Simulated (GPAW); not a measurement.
Records of electronic-structure calculations.

**The (001) face of hcp Ti (7-atom slab): surface electronic structure**

The cell holds 7 atoms: 7 Ti. Its edges and angles: a = 2.951 Å, b = 2.951 Å, c = 28.050 Å, α = 90.0°, β = 90.0°, γ = 60.0°. It derives from Ti. How the cell was made: stoichiometric; both faces alike; layers: 7.; then relaxed. Regions: L1, 1 atom (1 Ti); L2, 1 atom (1 Ti); L3, 1 atom (1 Ti); mid, 1 atom (1 Ti); rest, 3 atoms (3 Ti). Vacuum lies along c.

```
Ti
1.0
     2.95100    0.00000    0.00000
     1.47550    2.55564    0.00000
     0.00000    0.00000   28.04971
Ti
7
Direct
  0.00000 0.00000 0.74162
  0.66667 0.66667 0.66625
  0.00000 0.00000 0.58348
  0.66667 0.66667 0.50000
  0.00000 0.00000 0.41652
  0.66667 0.66667 0.33375
  0.00000 0.00000 0.25838
```

```yaml
method: DFT, PBEsol, PAW datasets of GPAW, plane waves, scalar-relativistic
program: GPAW 26.7.0
settings_of_one_run: cutoff 420 eV, 18×18×1 k-mesh, Fermi-Dirac occupations, smearing width 0.05 eV, gpaw pw, DOS method Gaussian, spectral half width 0.2 eV, supercell matrix ([1, 0, 0], [0, 1, 0], [0, 0, 1]), primitive lattice ([2.951, 0.0, 0.0], [1.4755, 2.555641, 0.0], [0.0, 0.0, 28.049711]) Å, weights of the smooth orbitals' Fourier coefficients, renormalised
cost: 2 runs, 40 min in all on 4 MPI ranks of Arm Neoverse V2, shared host (the runs of this entry)
work_function: 4.45 eV
states_held_at_the_top: 0.12 eV at K (49 % on each face); 0.12 eV at K (49 % on each face); -0.15 eV at Γ (46 % on each face)
```

The Fermi level of the (001) face of hcp Ti (7-atom slab) lies 4.45 eV below the vacuum. 3 levels of weight over 0.3 between −3.0 and 3.0 eV at the labelled points keep to the outer layers (over 36 % in the top region, under 6 % in the middle), as surface states do (in so thin a slab a quantum-well level with a node in the middle can look the same); of these the nearest to the zero is at 0.12 eV (K), an empty state that only inverse or two-photon photoemission would see.

[Logs are printed without paths, hosts, clocks, repeated set-up lines and the standing remarks that a program may print on its own settings, such as how far it seeks lower states.]

[Hosts, paths, dates, database ids (printed as entryN), source tags and the programs' standing remarks are cut or masked in the printed files.]

[Maps of the electrostatic potential energy from the unnamed code leave out the sawtooth potential of an applied field or a dipole correction, so their vacuum need not be flat; work functions include it.]
